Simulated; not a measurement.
# 1T-SrBrI bilayer (like faces together) in a perpendicular field, part 2 of 4

What dipole does a perpendicular field induce in the 1T-SrBrI bilayer (like faces together), and does the gap follow? A positive field points along +c.

Plane-wave DFT, PBE-D3(BJ), built-in PAW (the session's first sound run).

So far, gap on the k-mesh (eV): step 2 (relaxation) 4.25.

## (3) Atoms held, field 0, start network

A sawtooth potential applies the field, turning back in the middle of the vacuum. With the dipole correction the typed value is the field outside the slab. The induced dipole is small, so the SCF threshold is tight.

The cell differs from the one that the last finished run ended in (c 52.581 → 27.527 Å).

input.yaml reads:

```yaml
crystal:
  lattice:
    - [4.6574601914, 0.0, 0.0]
    - [-2.3287300957, 4.0334788428, 0.0]
    - [0.0, 0.0, 27.5265180664]
  atoms:
    - { symbol: I, position: [0.6666666667, 0.3333333333, 0.3269574444] }
    - { symbol: Sr, position: [0.0, 0.0, 0.3948710114] }
    - { symbol: Br, position: [0.3333333333, 0.6666666667, 0.448589273] }
    - { symbol: I, position: [0.0, 0.0, 0.6730425556] }
    - { symbol: Sr, position: [0.3333333333, 0.6666666667, 0.6051254702] }
    - { symbol: Br, position: [0.6666666667, 0.3333333333, 0.5516129035] }
kpoints:
  mp_grid: { grid: [12, 12, 1] }
  band_path:
    path: [[0, 0, 0], [0.5, 0, 0], [0.33333333, 0.33333333, 0], [0, 0, 0]]
    npoints: 16
hamiltonian:
  xc: pbe
  dispersion: d3bj
scf:
  occupations: { method: fermi_dirac, width: 0.05 }
  convergence: { dr2_threshold: 1.0e-10 }
efield:
  axis: 3
  dipole_correction: true
  ramp_position: 0.97
  ramp_width: 0.06
  amplitude: 0
output:
  dos: { projected: true, e_range: [-6, 5] }
  bader: true
  write_potential: true
  write_density: true
  volumetric_format: npy
  elf: true
```

Started as:

```
dft run input.yaml --threads 4 --pin off --max-ram 12288MiB --backend cpu --events-out ev --progress --plain --runs-dir out
```

Numbers of over 12 decimals in the logs are rounded to 6 here.

Log:

```text
[...]
Crystal: 6 atoms, lattice volume = 517.107 Å³
Basis set: ecut = 420 eV, 10117 PW (Γ)
Bands: 41, of which v1, the nominal top of the filled ones, is band 34 counted from 1 (33 counted from 0)
Symmetry: 6 space group operations
[...]
k-points: 19 of 144 (time reversal used)
[...]
SCF iter   1: F=—  HF=-27693.377796 eV  |F-HF|=—  |Δ(HF+E_count)|=         —  Δρ=6.92e-4  dr2=1.89e-2  ethr=1.77e-3  p=-0.004 e·Å  D=-1.52e-3 V/Å  ΔV_dip=0.04 eV  dr2_dipole=1.06e-4  V_vac-E_F(+/−)=4.92/4.88 eV  ⟨swp⟩=17.4  Hψ=5810  notcnv=0
efield: sawtooth ramp at fractional position 0.9700 (set: `efield.ramp_position`, or a place that a band, a saddle search or an elastic batch's reference lends), width 0.0600; the density the first Hamiltonian is built on has a dipole p = -0.004 e·Å; the dipole correction subtracts the counter field D = -1.52e-3 V/Å, which shifts the + side's vacuum level by +0.04 eV against the − side's; the planar-averaged density in the ramp window peaks in size at 4.9e-6 e/Å³
[...]
SCF iter   2: F=—  HF=-27693.379448 eV  |F-HF|=—  |Δ(HF+E_count)|=   1.65e-3  Δρ=4.07e-4  dr2=1.70e-3  ethr=2.78e-5  p=-0.012 e·Å  D=-4.04e-3 V/Å  ΔV_dip=0.11 eV  dr2_dipole=1.34e-5  V_vac-E_F(+/−)=4.88/4.76 eV  ⟨swp⟩=4.1  Hψ=1899  notcnv=0  defer=40
[...]
SCF iter  10: F=-27693.379950 eV  HF=-27693.379950 eV  |F-HF|=7.28e-12  |Δ(HF+E_count)|=  1.35e-10  Δρ=4.38e-8  dr2=1.34e-11  ethr=1.00e-12  p=-0.016 e·Å  D=-5.73e-3 V/Å  ΔV_dip=0.16 eV  dr2_dipole=1.52e-13  V_vac-E_F(+/−)=4.89/4.73 eV  ⟨swp⟩=14.6  Hψ=3435  notcnv=0
SCF 1 converged in 10 iterations: F = -27693.379950 eV  dr2 = 1.34e-11
[...]
NSCF: frozen V_eff on 49 k-points
efield: sawtooth ramp at fractional position 0.9700 (kept from the solve that this one continues, or follows in the run), width 0.0600; the density the first Hamiltonian is built on has a dipole p = -0.016 e·Å; the dipole correction subtracts the counter field D = -5.73e-3 V/Å, which shifts the + side's vacuum level by +0.16 eV against the − side's; the planar-averaged density in the ramp window peaks in size at 4.5e-6 e/Å³
[...]
SCF converged after 10 iterations
Free energy (F): -27693.379950 eV
[...]
Internal energy: -27693.379950 eV  (E = F + TS)
E sigma→0 (E₀):  -27693.379950 eV
Fermi energy:    -0.068290 eV
Dipole field:    D = -0.005728 V/Å  (p = -0.016368 e·Å, saw-weighted, corrected)
Work function:   Φ+ = 4.8862 eV   Φ− = 4.7285 eV
Levels:          The Fermi level and band energies are counted from a zero that moves with the ramp; work functions are not
[...]
--- Band table (eV; the first three rows and the last of 19) ---
  k-point 0: bands = [... 30 lower, -2.3599, -2.3599, -2.2016, -2.2016, 2.0644, 2.7216, 2.9711, 2.9711, ... 3 higher]
  k-point 1: bands = [... 30 lower, -2.4208, -2.3867, -2.2715, -2.2283, 2.2260, 2.7837, 2.9167, 3.0250, ... 3 higher]
  k-point 2: bands = [... 30 lower, -2.6275, -2.4563, -2.3690, -2.2979, 2.5078, 2.6400, 2.9000, 3.2767, ... 3 higher]
  k-point 18: bands = [... 30 lower, -2.9924, -2.8879, -2.8253, -2.6763, 3.1652, 3.1863, 3.3014, 3.3811, ... 3 higher]
--- Bader charges: 6 sites ---
  site symbol  charge [e]  shift [e]
     0      I     -0.7350     0.0000
     1     Sr      1.5216     0.0000
     2     Br     -0.7856     0.0000
     3      I     -0.7349     0.0000
     4     Sr      1.5209     0.0000
     5     Br     -0.7869     0.0000
  estimated error of the sums over rays = 2.4e-4 e
```

It took 27 s on 4 threads of Intel Xeon Platinum 8488C (Sapphire Rapids), shared host; peak memory 1.3 GiB; 1.8 min of CPU time.

Numbers from this step:

| Quantity | Value |
| --- | --- |
| dipole along the normal | -0.01637 e·Å |
| gap along the path | 4.251 eV |
| smallest direct gap along the path | 4.266 eV |
| step between the vacuum levels | 0.1577 eV |
| ionisation energy, upper face | 7.019 eV |
| electron affinity, upper face | 2.769 eV |
| ionisation energy, lower face | 6.862 eV |
| gap, the smaller of path and mesh | 4.251 eV |

Running mean over a fixed 2.7 Å (it still follows the layers) of the planar mean; the ramp of the sawtooth is left out. Table of electron's electrostatic potential energy less the Fermi level by z:

| z (Å) | electron's electrostatic potential energy less the Fermi level (eV) |
| --- | --- |
| 4 | 4.73 |
| 5 | 4.73 |
| 6 | 4.69 |
| 7 | 3.97 |
| 8 | 1.97 |
| 9 | -0.609 |
| 10 | -4.58 |
| 11 | -6.13 |
| 12 | -5.26 |
| 13 | -0.911 |
| 14 | -0.0890 |
| 15 | -2.41 |
| 16 | -6.42 |
| 17 | -5.23 |
| 18 | -2.79 |
| 19 | 0.825 |
| 20 | 3.12 |
| 21 | 4.69 |
| 22 | 4.88 |
| 23 | 4.89 |
| 24 | 4.89 |

The density of states has structure finer than the step of the table below, so its rows give means over 0.2 eV, whole bins alone (the curve runs from -6 to 3.04 eV). Peaks (eV: height): -4.29: 29.1, -3.74: 23.2, -3.46: 44.9, -3.11: 20.4, -2.97: 20.6, -2.72: 22.5, -2.55: 28.1.

Density of states against energy, zero at the Fermi level of the run, which the smearing sets inside the gap; means over each step:

| energy (eV) | density of states (states/eV a cell) |
| --- | --- |
| -4.8 | 0 |
| -4.6 | 0.953 |
| -4.4 | 11.1 |
| -4.2 | 7.88 |
| -4.0 | 6.83 |
| -3.8 | 12.5 |
| -3.6 | 10.6 |
| -3.4 | 10.6 |
| -3.2 | 4.18 |
| -3.0 | 9.90 |
| -2.8 | 10.7 |
| -2.6 | 19.4 |
| -2.4 | 12.0 |
| -2.2 | 2.82 |
| -2.0 | 0 |
| -1.8 | 0 |
| -1.6 | 0 |
| -1.4 | 0 |
| -1.2 | 0 |
| -1.0 | 0 |
| -0.8 | 0 |
| -0.6 | 0 |
| -0.4 | 0 |
| -0.2 | 0 |
| 0.0 | 0 |
| 0.2 | 0 |
| 0.4 | 0 |
| 0.6 | 0 |
| 0.8 | 0 |
| 1.0 | 0 |
| 1.2 | 0 |
| 1.4 | 0 |
| 1.6 | 0 |
| 1.8 | 0 |
| 2.0 | 0 |
| 2.2 | 1.82 |
| 2.4 | 3.08 |
| 2.6 | 6.40 |
| 2.8 | 5.87 |

Projected DOS per atom over height of the atomic layer and energy from the Fermi level. Layers: I Sr Br Br Sr I from below.

Ten even steps from '_' (0.0 states/eV) to '@' (7.3 states/eV), each cell a mean:
```
____________
____________
____________
____________
____________
____________
____________
____________
____________
____________
____________
____________
__________..
##__....__@@
##__....__==
..__::--__..
..__++**__..
____++==____
____::..____
____________
____________
____________
```
Columns: height of the atomic layer (Å) from 9 to 18.5 (not evenly spaced); rows upwards: energy from the Fermi level (eV) from -5.96 to 3.04.

Electronic bands along the path, in eV, zero at the Fermi level of the run, which the smearing sets inside the gap:

| point | band 31 | band 32 | band 33 | band 34 | band 35 | band 36 | band 37 | band 38 |
| --- | --- | --- | --- | --- | --- | --- | --- | --- |
| Γ | -2.29 | -2.29 | -2.13 | -2.13 | 2.13 | 2.79 | 3.04 | 3.04 |
| halfway | -2.55 | -2.48 | -2.39 | -2.32 | 2.45 | 2.67 | 3.20 | 3.50 |
| M | -2.71 | -2.63 | -2.56 | -2.47 | 2.12 | 2.44 | 3.81 | 3.91 |
| halfway | -2.85 | -2.71 | -2.68 | -2.55 | 2.52 | 2.83 | 3.65 | 3.73 |
| K | -2.92 | -2.82 | -2.76 | -2.61 | 3.23 | 3.25 | 3.37 | 3.45 |
| halfway | -2.59 | -2.57 | -2.43 | -2.41 | 2.74 | 2.91 | 3.07 | 3.28 |
| Γ | -2.29 | -2.29 | -2.13 | -2.13 | 2.13 | 2.79 | 3.04 | 3.04 |

ELF in the ca plane at fractional y = 0.000, with atoms of Sr and I within 0.2 Å of it. It is the smooth field of the valence electrons, not physical close to the nuclei.

Ten even steps from '0' (0.00) to '9' (0.85), each cell a mean:
```
39956982000000000003787422589863100000000000
16999940000000000001588766789752100000000000
11466301110000222100268888898631000000000000
51000024541002564200015888875310000000000000
85100367762003776200001244321000000000000000
86201478862004787310000000000000000000000000
86201478862004787310000111100000000000000000
73100146751003675200002577653100000000000000
21122112331001343100137888887421000000000000
03799620000000111001478777898742000000000000
28988961000000000002687644689853100000000000
49813982000000000004786433489863100000000000
```
Columns run along c (16.0 Å, from fractional 0.35 to 0.93 of the cell), rows up along a (4.7 Å). Atoms in or near the plane, at fractional coordinates: Sr at (0.39, 0.00), I at (0.67, 0.00).

Electrostatic potential energy in the ca plane at fractional y = 0.000, with atoms of Sr and I within 0.2 Å of it. With pseudopotentials it is smooth inside the atoms' cores, unlike the true potential.

Values in eV, 7 rows by 16 columns, each cell a mean:
```
  5   5   5   5   5   5   4   0 -20 -27  -5   3   4   3   3  -2
  5   5   5   5   5   5   4   2  -6 -10   0   3   4   3   1   1
  5   5   5   5   5   5   3   1   1   1   2   3   4   2  -1  -1
  5   5   5   5   5   4   2   0   2   2   2   3   3   1  -2  -2
  5   5   5   5   5   5   3   2   0  -1   1   3   4   2   0   0
  5   5   5   5   5   5   4   1 -10 -16  -2   3   4   3   2   1
  5   5   5   5   5   5   4   0 -22 -28  -7   2   4   3   3  -3
```
Columns run along c (16.0 Å, from fractional 0.07 to 0.65 of the cell; values clipped at the 3rd and 97th percentile), rows up along a (4.7 Å). Atoms in or near the plane, at fractional coordinates: Sr at (0.39, 0.00).

Valence density in the ca plane at fractional y = 0.000, with atoms of Sr and I within 0.2 Å of it. It is the smooth field of the valence electrons, not physical close to the nuclei.

Values in units of 1e0 e/Å³, 7 rows by 16 columns, each cell a mean:
```
0.0 0.0 0.0 0.0 0.0 0.0 0.8 2.2 0.4 0.0 0.0 0.0 0.0 0.2 3.5 4.9
0.0 0.0 0.0 0.0 0.0 0.1 0.2 0.4 0.1 0.0 0.0 0.0 0.0 0.1 0.4 0.5
0.0 0.0 0.0 0.0 0.1 0.2 0.1 0.1 0.1 0.1 0.0 0.1 0.1 0.1 0.1 0.1
0.0 0.0 0.0 0.0 0.1 0.2 0.1 0.1 0.1 0.1 0.0 0.2 0.2 0.1 0.0 0.0
0.0 0.0 0.0 0.0 0.0 0.1 0.1 0.1 0.1 0.1 0.0 0.1 0.1 0.1 0.1 0.1
0.0 0.0 0.0 0.0 0.0 0.0 0.3 0.9 0.2 0.0 0.0 0.0 0.0 0.1 0.7 0.9
0.0 0.0 0.0 0.0 0.0 0.0 1.0 2.3 0.5 0.0 0.0 0.0 0.0 0.2 5.2 7.3
```
Columns run along c (16.0 Å, from fractional 0.13 to 0.71 of the cell), rows up along a (4.7 Å). Atoms in or near the plane, at fractional coordinates: Sr at (0.39, 0.00), I at (0.67, 0.00).

The gap is 4.25 eV, with the valence edge 7.02 eV and the conduction edge 2.77 eV under the upper vacuum level. Spin-orbit coupling, left out in this run, matters for the bands of elements this heavy.

## (4) Atoms held, field 0.03 V/Å

input.yaml: that of step 3 with these lines changed.

```diff
@@ -28,6 +28,4 @@
   ramp_width: 0.06
-  amplitude: 0
+  amplitude: 0.03
 output:
-  dos: { projected: true, e_range: [-6, 5] }
-  bader: true
   write_potential: true
@@ -35,2 +33 @@
   volumetric_format: npy
-  elf: true
```

Log:

```text
[...]
Crystal: 6 atoms, lattice volume = 517.107 Å³
Basis set: ecut = 420 eV, 10117 PW (Γ)
Bands: 41, of which v1, the nominal top of the filled ones, is band 34 counted from 1 (33 counted from 0)
Symmetry: 6 space group operations
[...]
k-points: 19 of 144 (time reversal used)
[...]
k-point 0: bands = [... 30 lower, -2.3994, -2.3994, -2.1621, -2.1621, 2.0573, 2.7256, 2.9438, 2.9438, ... 3 higher]
  k-point 1: bands = [... 30 lower, -2.4272, -2.4263, -2.2384, -2.1887, 2.2191, 2.7745, 2.9011, 3.0252, ... 3 higher]
  k-point 2: bands = [... 30 lower, -2.6235, -2.4961, -2.3455, -2.2581, 2.4896, 2.6448, 2.9075, 3.2497, ... 3 higher]
  k-point 18: bands = [... 30 lower, -2.9645, -2.8624, -2.8563, -2.6346, 3.1503, 3.1594, 3.3062, 3.3976, ... 3 higher]
[key lines of the parts left out:]
SCF converged after 11 iterations
Free energy (F): -27693.379877 eV
Fermi energy:    -0.058881 eV
Dipole field:    D = 0.004022 V/Å  (p = 0.011495 e·Å, saw-weighted, corrected)
```

Run time: 21 s. Hardware: 4 threads; peak memory 1.1 GiB.

The dipole is 0.0115 e·Å, 0.0279 e·Å from its value without field, and the gap 4.193 eV.

## (5) Single point, field -0.03 V/Å

input.yaml: that of step 4 with these lines changed.

```diff
@@ -28,3 +28,3 @@
   ramp_width: 0.06
-  amplitude: 0.03
+  amplitude: -0.03
 output:
```

Log:

```text
[...]
Crystal: 6 atoms, lattice volume = 517.107 Å³
Basis set: ecut = 420 eV, 10117 PW (Γ)
Bands: 41, of which v1, the nominal top of the filled ones, is band 34 counted from 1 (33 counted from 0)
Symmetry: 6 space group operations
[...]
k-points: 19 of 144 (time reversal used)
[...]
k-point 0: bands = [... 30 lower, -2.3210, -2.3210, -2.2406, -2.2406, 2.0689, 2.7176, 2.9960, 2.9960, ... 3 higher]
  k-point 1: bands = [... 30 lower, -2.4054, -2.3478, -2.2993, -2.2673, 2.2304, 2.7887, 2.9354, 2.9988, ... 3 higher]
  k-point 2: bands = [... 30 lower, -2.6123, -2.4170, -2.3861, -2.3373, 2.5212, 2.6358, 2.8940, 3.2828, ... 3 higher]
  k-point 18: bands = [... 30 lower, -3.0222, -2.9165, -2.7856, -2.7179, 3.1746, 3.2127, 3.2931, 3.3698, ... 3 higher]
[key lines of the parts left out:]
SCF converged after 11 iterations
Free energy (F): -27693.380859 eV
Fermi energy:    -0.076346 eV
Dipole field:    D = -0.015476 V/Å  (p = -0.044227 e·Å, saw-weighted, corrected)
```

Elapsed: 20 s, on 4 threads; peak memory 1.1 GiB.

The dipole is -0.0442 e·Å, -0.0279 e·Å from its value without field, and the gap 4.305 eV.

## (6) Atoms held, field 0.15 V/Å

input.yaml: that of step 5 with these lines changed.

```diff
@@ -26,5 +26,5 @@
   dipole_correction: true
-  ramp_position: 0.97
-  ramp_width: 0.06
-  amplitude: -0.03
+  ramp_position: 0.9669
+  ramp_width: 0.0661
+  amplitude: 0.15
 output:
```

Log:

```text
[...]
Crystal: 6 atoms, lattice volume = 517.107 Å³
Basis set: ecut = 420 eV, 10117 PW (Γ)
Bands: 41, of which v1, the nominal top of the filled ones, is band 34 counted from 1 (33 counted from 0)
Symmetry: 6 space group operations
[...]
k-points: 19 of 144 (time reversal used)
[...]
k-point 0: bands = [... 30 lower, -2.5581, -2.3394, -2.0035, -2.0035, 2.0052, 2.7387, 2.8284, 2.8284, ... 3 higher]
  k-point 1: bands = [... 30 lower, -2.5854, -2.3486, -2.0916, -2.0298, 2.1680, 2.6968, 2.8687, 2.9100, ... 3 higher]
  k-point 2: bands = [... 30 lower, -2.6563, -2.4699, -2.2237, -2.0981, 2.3936, 2.6438, 2.9526, 3.1349, ... 3 higher]
  k-point 18: bands = [... 30 lower, -3.0420, -2.8149, -2.7161, -2.4680, 3.0485, 3.0634, 3.2860, 3.4878, ... 3 higher]
[key lines of the parts left out:]
SCF converged after 12 iterations
Free energy (F): -27693.387944 eV
Fermi energy:    -0.027201 eV
Dipole field:    D = 0.043024 V/Å  (p = 0.122950 e·Å, saw-weighted, corrected)
```

Wall time 21 s (4 threads); peak memory 1.1 GiB.

The dipole is 0.123 e·Å, 0.139 e·Å from its value without field, and the gap 3.940 eV.

## (7) Atoms held, field 0.25 V/Å

input.yaml: that of step 6 with these lines changed.

```diff
@@ -28,3 +28,3 @@
   ramp_width: 0.0661
-  amplitude: 0.15
+  amplitude: 0.25
 output:
```

Log:

```text
[...]
Crystal: 6 atoms, lattice volume = 517.107 Å³
Basis set: ecut = 420 eV, 10117 PW (Γ)
Bands: 41, of which v1, the nominal top of the filled ones, is band 34 counted from 1 (33 counted from 0)
Symmetry: 6 space group operations
[...]
k-points: 19 of 144 (time reversal used)
[...]
k-point 0: bands = [... 30 lower, -2.6907, -2.2397, -1.8717, -1.8717, 1.9353, 2.7295, 2.7295, 2.7370, ... 3 higher]
  k-point 1: bands = [... 30 lower, -2.7183, -2.2432, -1.9643, -1.8977, 2.0984, 2.6060, 2.8112, 2.8486, ... 3 higher]
  k-point 2: bands = [... 30 lower, -2.7901, -2.3387, -2.1100, -1.9652, 2.2996, 2.6052, 2.9905, 3.0365, ... 3 higher]
  k-point 18: bands = [... 30 lower, -3.1712, -2.6994, -2.5927, -2.3298, 2.9532, 2.9772, 3.2288, 3.5727, ... 3 higher]
[key lines of the parts left out:]
SCF converged after 11 iterations
Free energy (F): -27693.404884 eV
Fermi energy:    -0.006896 eV
Dipole field:    D = 0.075536 V/Å  (p = 0.215860 e·Å, saw-weighted, corrected)
```

Elapsed: 21 s, on 4 threads; peak memory 1.1 GiB; 81 s of CPU time.

The dipole is 0.216 e·Å, 0.232 e·Å from its value without field, and the gap 3.717 eV.

## (8) Atoms held, field -0.25 V/Å

input.yaml: that of step 7 with these lines changed.

```diff
@@ -28,4 +28,6 @@
   ramp_width: 0.0661
-  amplitude: 0.25
+  amplitude: -0.25
 output:
+  dos: { projected: true, e_range: [-6, 5] }
+  bader: true
   write_potential: true
@@ -33 +35,2 @@
   volumetric_format: npy
+  elf: true
```

Log:

```text
[...]
Crystal: 6 atoms, lattice volume = 517.107 Å³
Basis set: ecut = 420 eV, 10117 PW (Γ)
Bands: 41, of which v1, the nominal top of the filled ones, is band 34 counted from 1 (33 counted from 0)
Symmetry: 6 space group operations
[...]
k-points: 19 of 144 (time reversal used)
[...]
k-point 18: bands = [... 30 lower, -3.0293, -2.8483, -2.7589, -2.4850, 3.0622, 3.1588, 3.3573, 3.4575, ... 3 higher]
--- Bader charges: 6 sites ---
  site symbol  charge [e]  shift [e]
     0      I     -0.7250     0.0000
     1     Sr      1.5199     0.0000
     2     Br     -0.7895     0.0000
     3      I     -0.7447     0.0000
     4     Sr      1.5222     0.0000
     5     Br     -0.7829     0.0000
  estimated error of the sums over rays = 3.0e-4 e
[key lines of the parts left out:]
SCF converged after 11 iterations
Free energy (F): -27693.413073 eV
Fermi energy:    -0.007917 eV
Dipole field:    D = -0.087016 V/Å  (p = -0.248666 e·Å, saw-weighted, corrected)
```

Elapsed: 28 s, on 4 threads; peak memory 1.2 GiB; 1.8 min of CPU time.

The dipole is -0.249 e·Å, -0.232 e·Å from its value without field, and the gap 4.035 eV.

## (9) Response, atoms held

This step: plane-wave DFT, PBE-D3(BJ), built-in PAW; response to a field along the normal, atoms held.

The dipoles give the slope, and the difference of two potentials shows where the field is screened.

This step gave:

```
equivalent conductor thickness p/(ε₀AE) : 8.946 Å
distance between the outer atoms        : 9.527 Å
```

Dipole of the cell against applied field:

| applied field (V/Å) | dipole of the cell (e·Å) |
| --- | --- |
| -0.250 | -0.249 |
| -0.030 | -0.0442 |
| 0.000 | -0.0164 |
| 0.030 | 0.0115 |
| 0.150 | 0.123 |
| 0.250 | 0.216 |

Local field over the applied field, running mean. From the potentials at -0.03 and 0.03 V/Å; running mean over 2.5 Å. Table of local field over applied field by z:

| z (Å) | local field over applied field |
| --- | --- |
| 4.5 | 0.999 |
| 5.0 | 0.996 |
| 5.5 | 0.988 |
| 6.0 | 0.965 |
| 6.5 | 0.909 |
| 7.0 | 0.800 |
| 7.5 | 0.650 |
| 8.0 | 0.485 |
| 8.5 | 0.336 |
| 9.0 | 0.235 |
| 9.5 | 0.206 |
| 10.0 | 0.223 |
| 10.5 | 0.249 |
| 11.0 | 0.269 |
| 11.5 | 0.283 |
| 12.0 | 0.299 |
| 12.5 | 0.343 |
| 13.0 | 0.400 |
| 13.5 | 0.433 |
| 14.0 | 0.434 |
| 14.5 | 0.405 |
| 15.0 | 0.349 |
| 15.5 | 0.302 |
| 16.0 | 0.283 |
| 16.5 | 0.270 |
| 17.0 | 0.249 |
| 17.5 | 0.223 |
| 18.0 | 0.206 |
| 18.5 | 0.231 |
| 19.0 | 0.329 |
| 19.5 | 0.476 |
| 20.0 | 0.641 |
| 20.5 | 0.793 |
| 21.0 | 0.904 |
| 21.5 | 0.963 |
| 22.0 | 0.987 |
| 22.5 | 0.996 |
| 23.0 | 0.999 |

The induced electron density oscillates, so the rows of the table below give means over windows of 3.15 Å about each position, cut where the curve ends. Its maxima inside the range that stand out by 2 % of the span (Å: e/Å³ per V/Å): 7.9: 0.00329, 11.3: 8.0e-4, 14.3: 0.00204, 17.5: 0.00132. Its minima: 10.0: -0.00134, 13.2: -0.00203, 16.2: -7.7e-4, 19.6: -0.00329.

Electrons, planar mean, per unit field. Table of induced electron density by z; means over each step:

| z (Å) | induced electron density (e/Å³ per V/Å) |
| --- | --- |
| 5.59 | 2.7e-4 |
| 8.74 | 1.0e-3 |
| 11.89 | -4.6e-4 |
| 15.04 | 3.8e-4 |
| 18.19 | -4.5e-4 |
| 21.34 | -7.2e-4 |

The smaller of the gaps on the path and on the k-mesh, counted as 0 under 0.03 eV; in a wide-gap layer a fall can come from a state in the tilted vacuum. The gap by applied field:

| applied field (V/Å) | gap (eV) |
| --- | --- |
| -0.250 | 4.04 |
| -0.030 | 4.30 |
| 0.000 | 4.25 |
| 0.030 | 4.19 |
| 0.150 | 3.94 |
| 0.250 | 3.72 |

By hand: between -0.03 and 0.03 V/Å the dipole changes by 0.05572 e·Å, a slope of 0.9287 e·Å²/V. A perfect conductor of thickness t has p = ε₀AEt, so t = 180.95 × 0.9287 / 18.786 = 8.95 Å (e/ε₀ = 180.95 V·Å, A in Å²).

The induced dipole is that of a conductor 8.95 Å thick.

(Continued in part 3 of 4.)

[Logs are printed without paths, hosts, clocks, repeated set-up lines and the standing remarks that a program may print on its own settings, such as how far it seeks lower states.]

[Hosts, paths, dates, database ids (printed as entryN), source tags and the programs' standing remarks are cut or masked in the printed files.]

[Maps of the electrostatic potential energy from the program leave out the sawtooth potential of an applied field or a dipole correction, so their vacuum need not be flat; planar profiles and work functions include it.]

[The density of states shown here was stored with 400 of the rows of the run's finer table, so its peaks can read low, often by over a quarter, or be missed, and its means over a window can be off by a tenth or more.]
